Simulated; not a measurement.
# Hf2NF2 MXene bilayer (AA) in a perpendicular field, part 2 of 3

Aim: how the Hf2NF2 MXene bilayer (AA) screens a field along its normal, and what the field does to its bands. A positive field points along +c.

Plane-wave DFT, PBE-D3(BJ), built-in PAW.

So far. Step 2 (Relaxation): The lattice constant a goes from 3.217 to 3.248 Å.

## 3. Atoms held, field 0, start network

A sawtooth potential applies the field, turning back in the middle of the vacuum. With the dipole correction the typed value is the field outside the slab. The induced dipole is small, so the SCF threshold is tight.

The cell differs from the one that the last finished run ended in (c 55.168 → 30.060 Å).

Contents of input.yaml:

```yaml
crystal:
  lattice:
    - [3.2480416938, 0.0, 0.0]
    - [-1.6240208469, 2.8128866194, 0.0]
    - [0.0, 0.0, 30.0596573807]
  atoms:
    - { symbol: F, position: [0.3333333333, 0.6666666667, 0.2994046102] }
    - { symbol: Hf, position: [0.6666666667, 0.3333333333, 0.3441669699] }
    - { symbol: "N", position: [0.0, 0.0, 0.3823063314] }
    - { symbol: Hf, position: [0.3333333333, 0.6666666667, 0.4204448908] }
    - { symbol: F, position: [0.6666666667, 0.3333333333, 0.4646746319] }
    - { symbol: F, position: [0.3333333333, 0.6666666667, 0.5353253681] }
    - { symbol: Hf, position: [0.6666666667, 0.3333333333, 0.5795551092] }
    - { symbol: "N", position: [0.0, 0.0, 0.6176936686] }
    - { symbol: Hf, position: [0.3333333333, 0.6666666667, 0.6558330301] }
    - { symbol: F, position: [0.6666666667, 0.3333333333, 0.7005953898] }
kpoints:
  mp_grid: { grid: [18, 18, 1] }
  band_path:
    path: [[0, 0, 0], [0.5, 0, 0], [0.33333333, 0.33333333, 0], [0, 0, 0]]
    npoints: 16
hamiltonian:
  xc: pbe
  dispersion: d3bj
scf:
  occupations: { method: fermi_dirac, width: 0.05 }
  convergence: { dr2_threshold: 1.0e-10 }
efield:
  axis: 3
  dipole_correction: true
  ramp_position: 0.97
  ramp_width: 0.06
  amplitude: 0
output:
  dos: { projected: true, e_range: [-6, 5] }
  bader: true
  write_potential: true
  write_density: true
  volumetric_format: npy
  elf: true
```

Launch:

```
$ dft run input.yaml --threads 4 --pin off --max-ram 6144MiB --backend cpu --events-out ev --progress --plain --runs-dir out
```

Numbers of over 12 decimals in the logs are rounded to 6 here.

Log:

```text
[...]
Crystal: 10 atoms, lattice volume = 274.636 Å³
Basis set: ecut = 420 eV, 5477 PW (Γ)
Bands: 86, of which v1, the nominal top of the filled ones, is band 71 counted from 1 (70 counted from 0)
Symmetry: 6 space group operations
k-points: 37 of 324 (time reversal used)
[...]
SCF iter   1: F=—  HF=-66900.538178 eV  |F-HF|=—  |Δ(HF+E_count)|=         —  Δρ=4.88e-3  dr2=9.49e-2  ethr=1.77e-3  p=0.000 e·Å  D=2.64e-13 V/Å  ΔV_dip=-0.00 eV  dr2_dipole=2.64e-6  V_vac-E_F(+/−)=3.33/3.33 eV  ⟨swp⟩=6.2  Hψ=12195  notcnv=0  defer=104
efield: sawtooth ramp at fractional position 0.9700 (set: `efield.ramp_position`, or a place that a band, a saddle search or an elastic batch's reference lends), width 0.0600; the density the first Hamiltonian is built on has a dipole p = 0.000 e·Å; the dipole correction subtracts the counter field D = 2.64e-13 V/Å, which shifts the + side's vacuum level by -0.00 eV against the − side's; the planar-averaged density in the ramp window peaks in size at 1.8e-5 e/Å³
[...]
SCF iter   2: F=—  HF=-66900.535929 eV  |F-HF|=—  |Δ(HF+E_count)|=   2.25e-3  Δρ=4.22e-3  dr2=2.96e-2  ethr=6.69e-5  p=0.000 e·Å  D=1.83e-5 V/Å  ΔV_dip=-0.00 eV  dr2_dipole=2.81e-6  V_vac-E_F(+/−)=3.20/3.20 eV  ⟨swp⟩=2.9  Hψ=6640  notcnv=0  defer=219
[...]
SCF iter  11: F=-66900.528902 eV  HF=-66900.528902 eV  |F-HF|=2.91e-11  |Δ(HF+E_count)|=  1.02e-10  Δρ=5.06e-8  dr2=6.11e-12  ethr=1.00e-12  p=-0.000 e·Å  D=-1.13e-9 V/Å  ΔV_dip=0.00 eV  dr2_dipole=2.34e-15  V_vac-E_F(+/−)=3.22/3.22 eV  ⟨swp⟩=3.0  Hψ=6810  notcnv=0
SCF 1 converged in 11 iterations: F = -66900.528902 eV  dr2 = 6.11e-12
[...]
NSCF: frozen V_eff on 49 k-points
efield: sawtooth ramp at fractional position 0.9700 (kept from the solve that this one continues, or follows in the run), width 0.0600; the density the first Hamiltonian is built on has a dipole p = -0.000 e·Å; the dipole correction subtracts the counter field D = -1.13e-9 V/Å, which shifts the + side's vacuum level by +0.00 eV against the − side's; the planar-averaged density in the ramp window peaks in size at 1.3e-7 e/Å³
[...]
SCF converged after 11 iterations
Free energy (F): -66900.528902 eV
[...]
Internal energy: -66900.504443 eV  (E = F + TS)
E sigma→0 (E₀):  -66900.516673 eV
Entropy (-TS):   -0.024459 eV (-2.446 meV/atom)
Fermi energy:    6.753971 eV
Dipole field:    D = -0.000000 V/Å  (p = -0.000000 e·Å, saw-weighted, corrected)
Work function:   Φ+ = 3.2234 eV   Φ− = 3.2233 eV
Levels:          The Fermi level and band energies are counted from a zero that moves with the ramp; work functions are not
[...]
--- Band table (eV; the first three rows and the last of 37) ---
  k-point 0: bands = [... 67 lower, 0.9222, 6.2040, 6.2040, 6.2135, 6.2135, 6.5845, 6.9111, 7.1716, ... 11 higher]
  k-point 1: bands = [... 67 lower, 0.9073, 6.0361, 6.0497, 6.2744, 6.2843, 6.7292, 6.9793, 7.1501, ... 11 higher]
  k-point 2: bands = [... 67 lower, 0.8691, 5.6712, 5.6893, 6.4815, 6.4922, 7.0254, 7.0804, 7.1273, ... 11 higher]
  k-point 36: bands = [... 67 lower, 0.7086, 6.5442, 6.5543, 6.6417, 6.6417, 6.7237, 6.7237, 9.0987, ... 11 higher]
--- Bader charges: 10 sites ---
  site symbol  charge [e]  shift [e]
     0      F     -0.8022     0.0004
     1     Hf      1.8032     0.0030
     2      N     -2.0012     0.0053
     3     Hf      1.8056     0.0031
     4      F     -0.8054     0.0004
     5      F     -0.8054     0.0004
     6     Hf      1.8056     0.0031
     7      N     -2.0012     0.0053
     8     Hf      1.8032     0.0030
     9      F     -0.8022     0.0004
  estimated error of the sums over rays = 7.3e-4 e
```

It took 59 s on 4 threads of Intel Xeon Platinum 8488C (Sapphire Rapids), shared host; peak memory 1.5 GiB.

Reading the cycles: dr2 is the Hartree energy of the density residual (eV), the measure of convergence; HF is the Harris–Foulkes estimate of the energy, which meets the free energy F at convergence.

This step gave:

| Quantity | Value |
| --- | --- |
| energy at zero smearing | -66900.5167 eV |
| work function, upper face | 3.223 eV |
| dipole along the normal | -8.59e-8 e·Å |

Running mean over a fixed 2.6 Å (it still follows the layers) of the planar mean; the ramp of the sawtooth is left out. The electron's electrostatic potential energy less the Fermi level by z:

z (Å), electron's electrostatic potential energy less the Fermi level (eV) and a bar from the least value:
```
      3.5        3.2 ##############################
      4.0        3.2 ##############################
      4.5        3.2 ##############################
      5.0        3.2 ##############################
      5.5        3.2 ##############################
      6.0        3.2 ##############################
      6.5        3.2 ##############################
      7.0        3.1 ##############################
      7.5        2.1 ############################
      8.0        0.2 ########################
      8.5       -2.1 ####################
      9.0       -5.3 ##############
      9.5       -8.5 ########
     10.0      -10.7 ####
     10.5      -11.7 ##
     11.0      -12.5 #
     11.5      -12.8 
     12.0      -12.4 #
     12.5      -11.7 ##
     13.0      -10.7 ####
     13.5       -8.4 ########
     14.0       -5.3 ##############
     14.5       -2.9 ###################
     15.0       -2.4 ####################
     15.5       -2.7 ###################
     16.0       -4.9 ###############
     16.5       -8.1 #########
     17.0      -10.5 ####
     17.5      -11.7 ##
     18.0      -12.4 #
     18.5      -12.8 
     19.0      -12.5 #
     19.5      -11.8 ##
     20.0      -10.9 ####
     20.5       -8.8 ########
     21.0       -5.7 #############
     21.5       -2.4 ###################
     22.0        0.0 ########################
     22.5        1.9 ############################
     23.0        3.0 ##############################
     23.5        3.2 ##############################
     24.0        3.2 ##############################
     24.5        3.2 ##############################
     25.0        3.2 ##############################
     25.5        3.2 ##############################
     26.0        3.2 ##############################
     26.5        3.2 ##############################
```

The density of states has structure finer than the step of the table below, so its rows give means over 0.25 eV, whole bins alone (the curve runs from -6 to 1.99 eV). Peaks (eV: height): -1.670: 3.58, -0.320: 4.39, 0.400: 4.80, 1.970: 10.2.

The density of states by energy, zero at the Fermi level; means over each step:

energy (eV), density of states (states/eV a cell) and a bar:
```
    -5.75        0.4 ##
    -5.50        0.0 
    -5.25        0.0 
    -5.00        0.0 
    -4.75        0.0 
    -4.50        0.0 
    -4.25        0.0 
    -4.00        0.0 
    -3.75        0.0 
    -3.50        0.0 
    -3.25        0.0 
    -3.00        1.1 ######
    -2.75        1.6 #########
    -2.50        1.7 #########
    -2.25        1.9 ##########
    -2.00        2.1 ###########
    -1.75        2.8 ###############
    -1.50        2.0 ##########
    -1.25        1.2 ######
    -1.00        0.9 #####
    -0.75        1.6 ########
    -0.50        2.7 ##############
    -0.25        2.9 ###############
     0.00        2.3 ############
     0.25        2.7 ##############
     0.50        3.1 ################
     0.75        2.9 ###############
     1.00        2.9 ###############
     1.25        3.9 ####################
     1.50        4.5 #######################
     1.75        5.7 ##############################
```

Projected DOS per atom over height of the atomic layer and energy from the Fermi level. Layers: F Hf N Hf F F Hf N Hf F from below.

Values in states/eV, 22 rows by 10 columns, each cell a mean:
```
0.11 1.38 0.33 1.34 0.11 0.11 1.34 0.33 1.38 0.11
0.09 0.96 0.22 0.86 0.07 0.07 0.86 0.22 0.96 0.09
0.06 0.67 0.14 0.63 0.05 0.05 0.63 0.14 0.67 0.06
0.05 0.59 0.12 0.57 0.05 0.05 0.57 0.12 0.59 0.05
0.05 0.67 0.10 0.66 0.05 0.05 0.66 0.10 0.67 0.05
0.04 0.52 0.07 0.52 0.04 0.04 0.52 0.07 0.52 0.04
0.03 0.69 0.04 0.69 0.03 0.03 0.69 0.04 0.69 0.03
0.02 0.39 0.03 0.39 0.02 0.02 0.39 0.03 0.39 0.02
0.01 0.22 0.02 0.22 0.01 0.01 0.22 0.02 0.22 0.01
0.03 0.39 0.04 0.39 0.03 0.03 0.39 0.04 0.39 0.03
0.05 0.55 0.05 0.55 0.05 0.05 0.55 0.05 0.55 0.05
0.04 0.42 0.03 0.42 0.04 0.04 0.42 0.03 0.42 0.04
0.03 0.38 0.02 0.38 0.03 0.03 0.38 0.02 0.38 0.03
0.02 0.30 0.01 0.30 0.02 0.02 0.30 0.01 0.30 0.02
0.00 0.01 0.00 0.01 0.00 0.00 0.01 0.00 0.01 0.00
0.00 0.00 0.00 0.00 0.00 0.00 0.00 0.00 0.00 0.00
0.00 0.00 0.00 0.00 0.00 0.00 0.00 0.00 0.00 0.00
0.00 0.00 0.00 0.00 0.00 0.00 0.00 0.00 0.00 0.00
0.00 0.00 0.00 0.00 0.00 0.00 0.00 0.00 0.00 0.00
0.00 0.00 0.00 0.00 0.00 0.00 0.00 0.00 0.00 0.00
0.00 0.00 0.00 0.00 0.00 0.00 0.00 0.00 0.00 0.00
0.19 0.31 1.68 0.31 0.19 0.19 0.31 1.68 0.31 0.19
```
Columns: height of the atomic layer (Å) from 9 to 21.1 (not evenly spaced); rows upwards: energy from the Fermi level (eV) from -5.96 to 1.96.

The electronic bands at the labelled points (eV, zero at the Fermi level):

```csv
point,band 67,band 68,band 69,band 70,band 71,band 72,band 73,band 74
Γ,-5.83,-5.83,-0.55,-0.55,-0.54,-0.54,-0.17,0.16
halfway,-5.98,-5.96,-2.14,-2.10,0.41,0.42,0.75,0.76
M,-5.90,-5.88,-3.11,-3.03,1.70,1.73,2.21,2.30
halfway,-6.02,-6.00,-2.18,-2.12,1.04,1.06,1.28,1.34
K,-6.05,-6.05,-0.21,-0.20,-0.11,-0.11,-0.03,-0.03
halfway,-6.14,-6.12,-1.66,-1.64,-0.79,-0.77,1.72,1.88
Γ,-5.83,-5.83,-0.55,-0.55,-0.54,-0.54,-0.17,0.16
```

Electrostatic potential energy in the ca plane at fractional y = 0.333, with atoms of Hf and F within 0.2 Å of it. With pseudopotentials it is smooth inside the atoms' cores, unlike the true potential.

Values in eV, 5 rows by 16 columns, each cell a mean:
```
 10  10  10  10  10  10   9   4 -21 -15   3   2  -8   8   5 -18
 10  10  10  10  10  10   9   1 -31 -26   4   2 -34   3   3 -29
 10  10  10  10  10  10   9   4 -22 -16   3   2  -9   8   5 -19
 10  10  10  10  10  10  10   7   1   2  -1  -6   5   9   7   2
 10  10  10  10  10  10  10   7   2   3  -1  -6   5   9   7   2
```
Columns run along c (16.0 Å, from fractional 0.06 to 0.59 of the cell; values clipped at the 3rd and 97th percentile), rows up along a (3.2 Å). Atoms in or near the plane, at fractional coordinates: Hf at (0.34, 0.67), F at (0.46, 0.67), Hf at (0.58, 0.67).

Valence density in the ca plane at fractional y = 0.333, with atoms of Hf and F within 0.2 Å of it. It is the smooth field of the valence electrons, not physical close to the nuclei.

Ten steps, logarithmic in the rise over the least value, from '0' (0 e/Å³) to '9' (28 e/Å³), each cell a mean:
```
00000000000000000013553111111232100001345421
00000000000000000036886211112466310002588731
00000000000000000148997311012577410002799841
00000000000000000036886211112465300002588631
00000000000000000013443111111222100001244321
00000000000000001111111222221100000011111112
00000000000000001111111222332100000111111122
00000000000000001111111222221100000011111112
```
Columns run along c (16.0 Å, from fractional 0.10 to 0.63 of the cell), rows up along a (3.2 Å). Atoms in or near the plane, at fractional coordinates: Hf at (0.34, 0.67), F at (0.46, 0.67), Hf at (0.58, 0.67).

ELF in the ca plane at fractional y = 0.333, with atoms of Hf and F within 0.2 Å of it. It is the smooth field of the valence electrons, not physical close to the nuclei.

Values, 5 rows by 16 columns, each cell a mean:
```
0.62 0.27 0.20 0.40 0.65 0.07 0.15 0.62 0.29 0.22 0.33 0.70 0.24 0.01 0.00 0.00
0.82 0.39 0.25 0.59 0.72 0.16 0.30 0.82 0.45 0.27 0.53 0.71 0.38 0.02 0.00 0.00
0.64 0.27 0.20 0.42 0.66 0.08 0.16 0.64 0.29 0.22 0.34 0.71 0.25 0.01 0.00 0.00
0.17 0.42 0.22 0.16 0.11 0.16 0.30 0.15 0.42 0.23 0.17 0.14 0.03 0.00 0.00 0.00
0.17 0.44 0.22 0.15 0.09 0.17 0.31 0.15 0.44 0.23 0.17 0.12 0.02 0.00 0.00 0.00
```
Columns run along c (16.0 Å, from fractional 0.33 to 0.86 of the cell), rows up along a (3.2 Å). Atoms in or near the plane, at fractional coordinates: Hf at (0.34, 0.67), F at (0.46, 0.67), Hf at (0.58, 0.67), F at (0.70, 0.67).

The work function of the upper face is 3.22 eV.

## 4. Single point, field 0.03 V/Å

Changes to input.yaml since step 3:

```diff
@@ -32,6 +32,4 @@
   ramp_width: 0.06
-  amplitude: 0
+  amplitude: 0.03
 output:
-  dos: { projected: true, e_range: [-6, 5] }
-  bader: true
   write_potential: true
@@ -39,2 +37 @@
   volumetric_format: npy
-  elf: true
```

Log:

```text
[...]
Crystal: 10 atoms, lattice volume = 274.636 Å³
Basis set: ecut = 420 eV, 5477 PW (Γ)
Bands: 86, of which v1, the nominal top of the filled ones, is band 71 counted from 1 (70 counted from 0)
Symmetry: 6 space group operations
k-points: 37 of 324 (time reversal used)
[...]
k-point 0: bands = [... 67 lower, 0.9222, 6.2039, 6.2039, 6.2134, 6.2134, 6.5843, 6.9110, 7.1715, ... 11 higher]
  k-point 1: bands = [... 67 lower, 0.9072, 6.0360, 6.0496, 6.2743, 6.2842, 6.7290, 6.9793, 7.1500, ... 11 higher]
  k-point 2: bands = [... 67 lower, 0.8691, 5.6711, 5.6892, 6.4815, 6.4922, 7.0253, 7.0804, 7.1271, ... 11 higher]
  k-point 36: bands = [... 67 lower, 0.7086, 6.5441, 6.5544, 6.6414, 6.6418, 6.7235, 6.7237, 9.0986, ... 11 higher]
[key lines of the parts left out:]
SCF converged after 13 iterations
Free energy (F): -66900.529185 eV
Fermi energy:    6.753903 eV
Dipole field:    D = 0.012420 V/Å  (p = 0.018850 e·Å, saw-weighted, corrected)
```

The job ended after 46 s (4 threads; peak memory 1.4 GiB).

The dipole is 0.0188 e·Å.

## 5. Single point, field -0.03 V/Å

Changes to input.yaml since step 4:

```diff
@@ -32,3 +32,3 @@
   ramp_width: 0.06
-  amplitude: 0.03
+  amplitude: -0.03
 output:
```

Log:

```text
[...]
Crystal: 10 atoms, lattice volume = 274.636 Å³
Basis set: ecut = 420 eV, 5477 PW (Γ)
Bands: 86, of which v1, the nominal top of the filled ones, is band 71 counted from 1 (70 counted from 0)
Symmetry: 6 space group operations
k-points: 37 of 324 (time reversal used)
[...]
k-point 0: bands = [... 67 lower, 0.9222, 6.2039, 6.2039, 6.2134, 6.2134, 6.5843, 6.9110, 7.1715, ... 11 higher]
  k-point 1: bands = [... 67 lower, 0.9072, 6.0360, 6.0496, 6.2743, 6.2842, 6.7290, 6.9793, 7.1500, ... 11 higher]
  k-point 2: bands = [... 67 lower, 0.8691, 5.6711, 5.6892, 6.4815, 6.4922, 7.0253, 7.0804, 7.1271, ... 11 higher]
  k-point 36: bands = [... 67 lower, 0.7086, 6.5441, 6.5544, 6.6414, 6.6418, 6.7235, 6.7237, 9.0986, ... 11 higher]
[key lines of the parts left out:]
SCF converged after 13 iterations
Free energy (F): -66900.529185 eV
Fermi energy:    6.753903 eV
Dipole field:    D = -0.012419 V/Å  (p = -0.018848 e·Å, saw-weighted, corrected)
```

Run time: 46 s. Hardware: 4 threads; peak memory 1.4 GiB; 3 min of CPU time.

The dipole is -0.0188 e·Å.

## 6. Atoms held, field 0.15 V/Å

Changes to input.yaml since step 5:

```diff
@@ -30,5 +30,5 @@
   dipole_correction: true
-  ramp_position: 0.97
-  ramp_width: 0.06
-  amplitude: -0.03
+  ramp_position: 0.9424
+  ramp_width: 0.1151
+  amplitude: 0.15
 output:
```

Log:

```text
[...]
Crystal: 10 atoms, lattice volume = 274.636 Å³
Basis set: ecut = 420 eV, 5477 PW (Γ)
Bands: 86, of which v1, the nominal top of the filled ones, is band 71 counted from 1 (70 counted from 0)
Symmetry: 6 space group operations
k-points: 37 of 324 (time reversal used)
[...]
k-point 0: bands = [... 67 lower, 0.9221, 6.2022, 6.2022, 6.2123, 6.2123, 6.5805, 6.9090, 7.1689, ... 11 higher]
  k-point 1: bands = [... 67 lower, 0.9071, 6.0341, 6.0486, 6.2726, 6.2831, 6.7250, 6.9778, 7.1483, ... 11 higher]
  k-point 2: bands = [... 67 lower, 0.8686, 5.6692, 5.6883, 6.4798, 6.4911, 7.0235, 7.0787, 7.1235, ... 11 higher]
  k-point 36: bands = [... 67 lower, 0.7074, 6.5402, 6.5556, 6.6390, 6.6412, 6.7219, 6.7227, 9.0952, ... 11 higher]
[key lines of the parts left out:]
SCF converged after 13 iterations
Free energy (F): -66900.535972 eV
Fermi energy:    6.752379 eV
Dipole field:    D = 0.062122 V/Å  (p = 0.094285 e·Å, saw-weighted, corrected)
```

Run time: 41 s. Hardware: 4 threads; peak memory 1.4 GiB; 2.6 min of CPU time.

The dipole is 0.0943 e·Å.

## 7. Atoms held, field 0.25 V/Å

Changes to input.yaml since step 6:

```diff
@@ -32,3 +32,3 @@
   ramp_width: 0.1151
-  amplitude: 0.15
+  amplitude: 0.25
 output:
```

Log:

```text
[...]
Crystal: 10 atoms, lattice volume = 274.636 Å³
Basis set: ecut = 420 eV, 5477 PW (Γ)
Bands: 86, of which v1, the nominal top of the filled ones, is band 71 counted from 1 (70 counted from 0)
Symmetry: 6 space group operations
k-points: 37 of 324 (time reversal used)
[...]
k-point 0: bands = [... 67 lower, 0.9213, 6.1987, 6.1987, 6.2099, 6.2099, 6.5730, 6.9050, 7.1634, ... 11 higher]
  k-point 1: bands = [... 67 lower, 0.9061, 6.0304, 6.0464, 6.2691, 6.2807, 6.7172, 6.9747, 7.1448, ... 11 higher]
  k-point 2: bands = [... 67 lower, 0.8673, 5.6655, 5.6861, 6.4763, 6.4886, 7.0198, 7.0750, 7.1164, ... 11 higher]
  k-point 36: bands = [... 67 lower, 0.7047, 6.5342, 6.5559, 6.6351, 6.6388, 6.7189, 6.7202, 9.0891, ... 11 higher]
[key lines of the parts left out:]
SCF converged after 13 iterations
Free energy (F): -66900.548549 eV
Fermi energy:    6.749207 eV
Dipole field:    D = 0.103630 V/Å  (p = 0.157284 e·Å, saw-weighted, corrected)
```

It took 46 s on 4 threads; peak memory 1.4 GiB.

The dipole is 0.157 e·Å.

## 8. Atoms held, field -0.25 V/Å

Changes to input.yaml since step 7:

```diff
@@ -32,4 +32,6 @@
   ramp_width: 0.1151
-  amplitude: 0.25
+  amplitude: -0.25
 output:
+  dos: { projected: true, e_range: [-6, 5] }
+  bader: true
   write_potential: true
@@ -37 +39,2 @@
   volumetric_format: npy
+  elf: true
```

Log:

```text
[...]
Crystal: 10 atoms, lattice volume = 274.636 Å³
Basis set: ecut = 420 eV, 5477 PW (Γ)
Bands: 86, of which v1, the nominal top of the filled ones, is band 71 counted from 1 (70 counted from 0)
Symmetry: 6 space group operations
k-points: 37 of 324 (time reversal used)
[...]
--- Bader charges: 10 sites ---
  site symbol  charge [e]  shift [e]
     0      F     -0.7971     0.0004
     1     Hf      1.8115     0.0030
     2      N     -2.0014     0.0053
     3     Hf      1.8050     0.0031
     4      F     -0.8053     0.0004
     5      F     -0.8055     0.0004
     6     Hf      1.8063     0.0031
     7      N     -2.0010     0.0053
     8     Hf      1.7952     0.0030
     9      F     -0.8077     0.0004
  estimated error of the sums over rays = 7.3e-4 e
[key lines of the parts left out:]
SCF converged after 13 iterations
Free energy (F): -66900.548549 eV
Fermi energy:    6.748767 eV
Dipole field:    D = -0.103631 V/Å  (p = -0.157284 e·Å, saw-weighted, corrected)
```

Wall time 73 s (4 threads); peak memory 1.4 GiB.

The dipole is -0.157 e·Å.

(Continued in part 3 of 3.)

[Logs are printed without paths, hosts, clocks, repeated set-up lines and the standing remarks that a program may print on its own settings, such as how far it seeks lower states.]

[Hosts, paths, dates, database ids (printed as entryN), source tags and the programs' standing remarks are cut or masked in the printed files.]

[Maps of the electrostatic potential energy from the program leave out the sawtooth potential of an applied field or a dipole correction, so their vacuum need not be flat; planar profiles and work functions include it.]

[The density of states shown here was stored with 400 of the rows of the run's finer table, so its peaks can read low, often by over a quarter, or be missed, and its means over a window can be off by a tenth or more.]
